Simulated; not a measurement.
**Magnetic starts on LuPdO2 in the infinite layer structure**

Aim: find out whether LuPdO2 in the infinite layer structure keeps magnetic moments.

Calculated with an electronic-structure code; PBE with U = 2.1 eV on Pd d, ortho-atomic projectors; plane waves, U on orthogonalised atomic orbitals unless named otherwise, collinear spin, no spin–orbit coupling.

**1. Starting point**

The structure is tetragonal, space group P4/mmm (No. 123). The conventional cell has a = 4.055 Å, b = 4.055 Å, c = 2.974 Å, α = 90.00°, β = 90.00°, γ = 90.00°. Lu has 8 O at 2.51 Å nearest. Nearest to Pd lie 4 O at 2.03 Å. O has 2 Pd at 2.03 Å and 4 Lu at 2.51 Å nearest. infinite layer prototype, lattice guessed from radii. Farther neighbours and most contacts between anions are not listed.

This cell was built for the study (infinite layer prototype, lattice guessed from radii), not taken from an experiment; the compound need not form in this structure.

The cell was relaxed beforehand under PBEsol with U = 1.8 eV on Pd d, ortho-atomic projectors, from parallel moments.

**2. Probe run**

One run in the crystal's own cell, under PBE with U = 2.1 eV on Pd d, ortho-atomic projectors, shows which elements keep a moment. Transition or f elements with 0.3 μB or more enter the spin model; moments induced on other atoms do not.

Contents of input.yaml:

```yaml
crystal:
  lattice:
    - [4.054819234, 0.0, 0.0]
    - [0.0, 4.054819234, 0.0]
    - [0.0, 0.0, 2.97440976]
  atoms:
    - { symbol: Lu, position: [0.5, 0.5, 0.5] }
    - { symbol: Pd, position: [0.0, 0.0, 0.0], spin: 1.0 }
    - { symbol: O, position: [0.5, 0.0, 0.0] }
    - { symbol: O, position: [0.0, 0.5, 0.0] }
magnetization:
  spin_polarized: true
kpoints:
  mp_grid: { grid: [6, 6, 9] }
hamiltonian:
  xc: pbe
  hubbard:
    sites: [{ species: Pd, l: d, u_eff: 2.1 }]
    projectors: ortho-atomic
scf:
  occupations: { method: fermi_dirac, width: 0.05 }
output:
  eigenvalues: true
```

Started as:

```console
$ dft run input.yaml --threads 4 --pin off --max-ram 8192MiB --backend cpu --events-out ev --progress --plain --runs-dir out
```

Numbers of over 12 decimals in the logs are rounded to 6 here.

The program printed:

```text
Engine: dft, aarch64-unknown-linux-gnu
Pseudopotentials: kind: paw
Pseudopotential: Lu, paw, valence charge 25, recommended cutoff 420 eV (normal), Lu.paw
Pseudopotential: Pd, paw, valence charge 18, recommended cutoff 420 eV (normal), Pd.paw
Pseudopotential: O, paw, valence charge 6, recommended cutoff 420 eV (normal), O.paw
Functional definition: PBE
  parameter kappa = 0.804
  parameter beta = 0.066725
  exchange = pbe_x(kappa = kappa, mu = beta*pi^2/3)
  correlation = pbe_c(beta = beta)
Crystal: 4 atoms, lattice volume = 48.904 Å³
Basis set: ecut = 420 eV, 953 PW (Γ)
Bands: 34, of which v1, the nominal top of the filled ones, is band 28 counted from 1 (27 counted from 0)
Symmetry: 16 space group operations
Space group: P4/mmm (ITA 123), of the structure as read, at distance tolerance 3.7e-5 Å
Magnetic group: BNS 123.339 (UNI 999), of the structure as read, at distance tolerance 3.7e-5 Å
k-points: 50 of 324
Non-local potential: Lu, projectors of the file, l = 0: 3, l = 1: 2, l = 2: 2, l = 3: 3
Non-local potential: Pd, projectors of the file, l = 0: 2, l = 1: 2, l = 2: 2, l = 3: 1
Non-local potential: O, projectors of the file, l = 0: 2, l = 1: 2, l = 2: 1
PAW form: soft (Blöchl's): semilocal exchange-correlation on the pseudo side does not see the compensation charge
PAW one-centre angular grid: Lu, 590 points (default); XC on 64 Gauss nodes
PAW one-centre angular grid: Pd, 590 points (default); XC on 64 Gauss nodes
PAW one-centre angular grid: O, 110 points (default); XC on 64 Gauss nodes
Initial density: superposition of atomic densities (chi_scale 0.1, normalization cell, long waves kept (reshape's long-wave potential 0.01 eV rms))
Starting moments: Σ|m| = 1 μB on 1 of 4 sites
Initial wavefunctions: pseudopotential atomic-orbital guess
Functional: x = pbe(κ = 0.804, μ = 0.219515), c = pbe(β = 0.066725)
SCF iter   1: F=—  HF=-22849.450330 eV  |F-HF|=—  |Δ(HF+E_count)|=         —  Δρ=1.61e-1 (↑1.61e-1 ↓1.44e-1)  dr2=9.35e1  dr2_m=8.29e-2  M=0.713 μB ∫|m|=0.969 μB  β_m=0.30  ethr=3.10e-3  ⟨swp⟩=5.5  Hψ=15447  notcnv=0
preconditioner: auto → Kerker (q_TF=auto, 2.782 Å⁻¹)  [metal: Δε(μ)=0.003 eV  Ē_g=14.197 eV  σ=0.050 eV  W_gap=0.01  n_scr=18 (ndim 8)  ℏωp=35.6 eV  f_vac=0.000  D(μ)=3.73/eV (n_scr^D=38)]
spin=Collinear: Kerker preconditioning applied to the charge; magnetization (m = ρ↑ − ρ↓) channel mixes plain (no charge-response kernel on spin).
SCF iter   2: F=—  HF=-22841.757383 eV  |F-HF|=—  |Δ(HF+E_count)|=    7.69e0  Δρ=4.96e-2 (↑4.72e-2 ↓4.96e-2)  dr2=4.18e0  dr2_m=3.21e-1  M=0.212 μB ∫|m|=0.328 μB  β_m=0.30  ethr=3.10e-3  ⟨swp⟩=4.2  Hψ=10089  notcnv=0  defer=20
[...]
iter 16 did not close the SCF: its close was put off for a magnetic moment that had not settled (scf_convergence_deferred on its scf_iter line)
SCF iter  16: F=-22840.869194 eV  HF=-22840.869194 eV  |F-HF|=1.28e-9  |Δ(HF+E_count)|=   3.12e-9  Δρ=2.09e-6 (↑2.09e-6 ↓9.89e-7)  dr2=2.95e-9  dr2_m=6.63e-10  M=-0.000 μB ∫|m|=0.000 μB  β_m=0.95  ethr=6.49e-11  ⟨swp⟩=2.2  Hψ=12439  notcnv=0
SCF iter  17: F=-22840.869194 eV  HF=-22840.869194 eV  |F-HF|=1.78e-10  |Δ(HF+E_count)|=  5.09e-11  Δρ=4.24e-7 (↑4.24e-7 ↓3.88e-7)  dr2=8.14e-11  dr2_m=4.80e-11  M=-0.000 μB ∫|m|=0.000 μB  ethr=5.37e-12  ⟨swp⟩=2.9  Hψ=12344  notcnv=0
SCF 1 converged in 17 iterations: F = -22840.869194 eV  dr2 = 8.14e-11
[...]
WARN: the starting moments were not kept: the SCF closed with an absolute magnetisation of 7.3e-6 μB, where they sum to 1 μB in size (1 site). That is at most 0.1 of that sum. Measured as dr2_m measures the in/out step, that magnetisation stands 1.0e-11 eV from none, at or under the dr2_threshold of 1.0e-7 eV: it is no larger than a step whose dr2_m would equal this threshold. The system may hold no moment; this SCF  [...]
SCF converged after 17 iterations
Magnetization: -0.0000 μB (27.5000 up, 27.5000 down)
Absolute magnetization: 0.0000 μB (∫|ρ↑−ρ↓|, with the PAW one-centre terms)
Spin contamination: 0.0000 ħ² per cell (⟨S²⟩ above its minimum at these occupations)
Per-site moments (μB) at R_I (Å): [(-7.639773812418112e-7, 1.037187), (-1.8907074962376328e-6, 0.836306), (9.579039832834654e-7, 0.836306), (9.579039830542937e-7, 0.836306)]
Free energy (F): -22840.869194 eV
Harris-Foulkes:  -22840.869194 eV  (|F-HF|=1.78e-10)
Internal energy: -22840.865075 eV  (E = F + TS)
E sigma→0 (E₀):  -22840.867135 eV
Entropy (-TS):   -0.004119 eV (-1.030 meV/atom)
Fermi energy:    18.073386 eV
--- Per-component energies (eV) ---
  E_band       = -28.918483
  E_kinetic    = 1285.407781
  E_local      = -8444.189498  (includes V_loc(G=0)·N_el)
  E_nonlocal   = 892.228385
  E_hartree    = 3476.380108
  E_xc         = -535.846522
  E_vxc        = -660.304905  (∫ρ·V_xc dr)
  E_hubbard    = 0.764996  (on-site DFT+U / exact-exchange correction)
  E_vhub       = -7.931607  (the Hubbard potential's part of the band-sum identity)
  E_paw        = -11440.530285  (= ΣΔE_a)
  E_vpaw       = -46.893759  (= ΣTr[D̂ρ^β])
  E_aug_tail   = 0.005074  (compensation charges beyond the density's cutoff)
  E_ewald      = -8075.085115
  E_smearing   = -0.004119  (= −TS)
  E_closure    = -0.000000  (closes the sum)
  Σ components = -22840.869194   (vs F -22840.869194, Δ=0.00e0)
--- Band table (eV; the first three rows and the last of 100) ---
  k-point 0 ↑: bands = [... 24 lower, 14.5586, 14.5586, 14.5863, 16.0779, 16.6885, 18.6806, 21.1067, 21.4398, ... 2 higher]
  k-point 1 ↑: bands = [... 24 lower, 14.1809, 14.4330, 14.4330, 16.0939, 17.2876, 19.0190, 21.4253, 21.5457, ... 2 higher]
  k-point 2 ↑: bands = [... 24 lower, 14.1381, 14.1381, 14.5619, 16.1244, 18.9614, 19.7679, 21.3831, 22.4963, ... 2 higher]
  k-point 49 ↓: bands = [... 24 lower, 15.9279, 16.3743, 16.6213, 18.1853, 20.0961, 20.0961, 20.9650, 21.5211, ... 2 higher]
Occupation matrices written to <dir>
```

The job ended after 4.6 s (4 threads of Arm Neoverse V2, shared host; peak memory 0.46 GiB; 17 s of CPU time).

No atom keeps a moment above 0.05 μB.

The run ends non-magnetic; no element reaches 0.3 μB.

**3. Parallel start**

The parallel start is run again with a narrower occupation width, which is kinder to small moments.

Edit input.yaml of step 2 so:

```diff
@@ -20,3 +20,3 @@
 scf:
-  occupations: { method: fermi_dirac, width: 0.05 }
+  occupations: { method: fermi_dirac, width: 0.04 }
 output:
```

The program printed:

```text
[...]
Crystal: 4 atoms, lattice volume = 48.904 Å³
Basis set: ecut = 420 eV, 953 PW (Γ)
Bands: 34, of which v1, the nominal top of the filled ones, is band 28 counted from 1 (27 counted from 0)
Symmetry: 16 space group operations
[...]
k-points: 50 of 324
[...]
Starting moments: Σ|m| = 1 μB on 1 of 4 sites
[...]
SCF iter   1: F=—  HF=-22849.444841 eV  |F-HF|=—  |Δ(HF+E_count)|=         —  Δρ=1.60e-1 (↑1.60e-1 ↓1.44e-1)  dr2=9.35e1  dr2_m=8.14e-2  M=0.722 μB ∫|m|=0.974 μB  β_m=0.30  ethr=3.10e-3  ⟨swp⟩=5.5  Hψ=15511  notcnv=0
[...]
SCF iter  17: F=-22840.868495 eV  HF=-22840.868495 eV  |F-HF|=2.15e-10  |Δ(HF+E_count)|=  9.31e-10  Δρ=3.84e-7 (↑3.68e-7 ↓3.84e-7)  dr2=1.29e-10  dr2_m=3.79e-11  M=0.000 μB ∫|m|=0.000 μB  ethr=5.23e-12  ⟨swp⟩=2.2  Hψ=12524  notcnv=0
SCF 1 converged in 17 iterations: F = -22840.868495 eV  dr2 = 1.29e-10
[...]
SCF converged after 17 iterations
Magnetization: 0.0000 μB (27.5000 up, 27.5000 down)
Absolute magnetization: 0.0000 μB (∫|ρ↑−ρ↓|, with the PAW one-centre terms)
[...]
Per-site moments (μB) at R_I (Å): [(3.3106537477031915e-7, 1.037187), (-1.6878403107402258e-6, 0.836306), (7.393502146118734e-7, 0.836306), (7.393502146114751e-7, 0.836306)]
Free energy (F): -22840.868495 eV
[...]
Internal energy: -22840.866165 eV  (E = F + TS)
E sigma→0 (E₀):  -22840.867330 eV
Entropy (-TS):   -0.002330 eV (-0.583 meV/atom)
Fermi energy:    18.068518 eV
[...]
--- Band table (eV; the first three rows and the last of 100) ---
  k-point 0 ↑: bands = [... 24 lower, 14.5564, 14.5564, 14.5863, 16.0760, 16.6908, 18.6799, 21.1074, 21.4404, ... 2 higher]
  k-point 1 ↑: bands = [... 24 lower, 14.1809, 14.4309, 14.4309, 16.0921, 17.2900, 19.0184, 21.4259, 21.5464, ... 2 higher]
  k-point 2 ↑: bands = [... 24 lower, 14.1363, 14.1363, 14.5602, 16.1225, 18.9638, 19.7673, 21.3838, 22.4970, ... 2 higher]
  k-point 49 ↓: bands = [... 24 lower, 15.9265, 16.3730, 16.6199, 18.1843, 20.0978, 20.0978, 20.9636, 21.5219, ... 2 higher]
Occupation matrices written to <dir>
```

Wall time 4.5 s (4 threads); peak memory 0.46 GiB.

No atom keeps a moment above 0.05 μB.

The run ends non-magnetic.

**4. Compensated q=(1/2,1/2,0) +− start**

Some crystals lose a parallel moment but keep an opposed one, so this pattern is tried.

input.yaml, the sections that differ from step 3:

```yaml
crystal:
  lattice:
    - [8.109638468, 0.0, 0.0]
    - [4.054819234, 4.054819234, 0.0]
    - [0.0, 0.0, 2.97440976]
  atoms:
    - { symbol: Lu, position: [0.0, 0.5, 0.5] }
    - { symbol: Lu, position: [0.5, 0.5, 0.5] }
    - { symbol: Pd, position: [0.0, 0.0, 0.0], spin: 1.0 }
    - { symbol: Pd, position: [0.5, 0.0, 0.0], spin: -1.0 }
    - { symbol: O, position: [0.25, 0.0, 0.0] }
    - { symbol: O, position: [0.75, 0.0, 0.0] }
    - { symbol: O, position: [0.75, 0.5, 0.0] }
    - { symbol: O, position: [0.25, 0.5, 0.0] }
output:
  eigenvalues: true
  write_density: true
  write_potential: true
  elf: true
  volumetric_format: npy
# magnetization, kpoints, hamiltonian, scf: as in step 3
```

The program printed:

```text
[...]
Crystal: 8 atoms, lattice volume = 97.808 Å³
Basis set: ecut = 420 eV, 1901 PW (Γ)
Bands: 68, of which v1, the nominal top of the filled ones, is band 55 counted from 1 (54 counted from 0)
Symmetry: 16 space group operations
[...]
k-points: 50 of 324
[...]
Starting moments: Σ|m| = 2 μB on 2 of 8 sites
[...]
k-point 1 ↑: bands = [... 51 lower, 15.7431, 16.1473, 16.3758, 16.3758, 17.2280, 19.0355, 19.4986, 20.9873, ... 9 higher]
  k-point 2 ↑: bands = [... 51 lower, 16.0288, 16.1779, 16.2224, 16.2224, 18.9027, 19.7833, 20.5460, 20.7549, ... 9 higher]
  k-point 49 ↓: bands = [... 51 lower, 15.4278, 16.8438, 16.8438, 18.8919, 18.8919, 19.9728, 19.9728, 21.3146, ... 9 higher]
Occupation matrices written to <dir>
[key lines of the parts left out:]
SCF converged after 19 iterations
Magnetization: 0.0000 μB (55.0000 up, 55.0000 down)
Free energy (F): -45681.721344 eV
Fermi energy:    17.966039 eV
```

It took 65 s on 4 threads; peak memory 2.3 GiB; 4.2 min of CPU time.

No atom keeps a moment above 0.05 μB.

The run ends non-magnetic.

**5. Compensated q=(0,1/2,0) +− start**

Some crystals lose a parallel moment but keep an opposed one, so this pattern is tried.

This run holds the same structure in another cell (a 8.110 → 4.055 Å, b 5.734 → 8.110 Å, γ 45.0 → 90.0°).

input.yaml, the sections that differ from step 4:

```yaml
crystal:
  lattice:
    - [4.054819234, 0.0, 0.0]
    - [0.0, 8.109638468, 0.0]
    - [0.0, 0.0, 2.97440976]
  atoms:
    - { symbol: Lu, position: [0.5, 0.25, 0.5] }
    - { symbol: Lu, position: [0.5, 0.75, 0.5] }
    - { symbol: Pd, position: [0.0, 0.0, 0.0], spin: 1.0 }
    - { symbol: Pd, position: [0.0, 0.5, 0.0], spin: -1.0 }
    - { symbol: O, position: [0.5, 0.0, 0.0] }
    - { symbol: O, position: [0.5, 0.5, 0.0] }
    - { symbol: O, position: [0.0, 0.25, 0.0] }
    - { symbol: O, position: [0.0, 0.75, 0.0] }
kpoints:
  mp_grid: { grid: [6, 3, 9] }
output:
  eigenvalues: true
# magnetization, hamiltonian, scf: as in step 4
```

The program printed:

```text
[...]
Crystal: 8 atoms, lattice volume = 97.808 Å³
Basis set: ecut = 420 eV, 1895 PW (Γ)
Bands: 68, of which v1, the nominal top of the filled ones, is band 55 counted from 1 (54 counted from 0)
Symmetry: 8 space group operations
[...]
k-points: 40 of 162
[...]
Starting moments: Σ|m| = 2 μB on 2 of 8 sites
[...]
k-point 1 ↑: bands = [... 51 lower, 14.4643, 15.7804, 16.0921, 16.4088, 17.2900, 17.4912, 18.4545, 19.0184, ... 9 higher]
  k-point 2 ↑: bands = [... 51 lower, 14.5602, 15.6678, 16.0950, 16.1225, 17.6247, 18.9638, 19.7673, 19.8817, ... 9 higher]
  k-point 39 ↓: bands = [... 51 lower, 16.1694, 16.5855, 16.8704, 18.6359, 19.0044, 19.8864, 20.0383, 20.6279, ... 9 higher]
Occupation matrices written to <dir>
[key lines of the parts left out:]
SCF converged after 18 iterations
Magnetization: 0.0000 μB (55.0000 up, 55.0000 down)
Free energy (F): -45681.736991 eV
Fermi energy:    18.068530 eV
```

It took 8.9 s on 4 threads; peak memory 0.76 GiB.

No atom keeps a moment above 0.05 μB.

The run ends non-magnetic.

**6. Summary of results**

| Item | Value |
| --- | --- |
| start “parallel +” | non-magnetic |
| start “compensated q=(1/2,1/2,0) +−” | non-magnetic |
| start “compensated q=(0,1/2,0) +−” | non-magnetic |

LuPdO2 in the infinite layer structure keeps no moment at this level from any start that finished. The cell was built from a prototype and relaxed; a distortion that needs a larger cell, or another structure that the compound may prefer, is not captured.

[Logs and program files are shortened in this print: banners, set-up blocks, solver, clock and traceback lines can be left out without a mark of their own.]

[Logs are printed without paths, hosts, clocks, repeated set-up lines and the standing remarks that a program may print on its own settings, such as how far it seeks lower states.]

[Hosts, paths, dates, database ids (printed as entryN), source tags and the programs' standing remarks are cut or masked in the printed files.]

[Where a cell is said to come from a database of computed structures, the database is the Materials Project.]
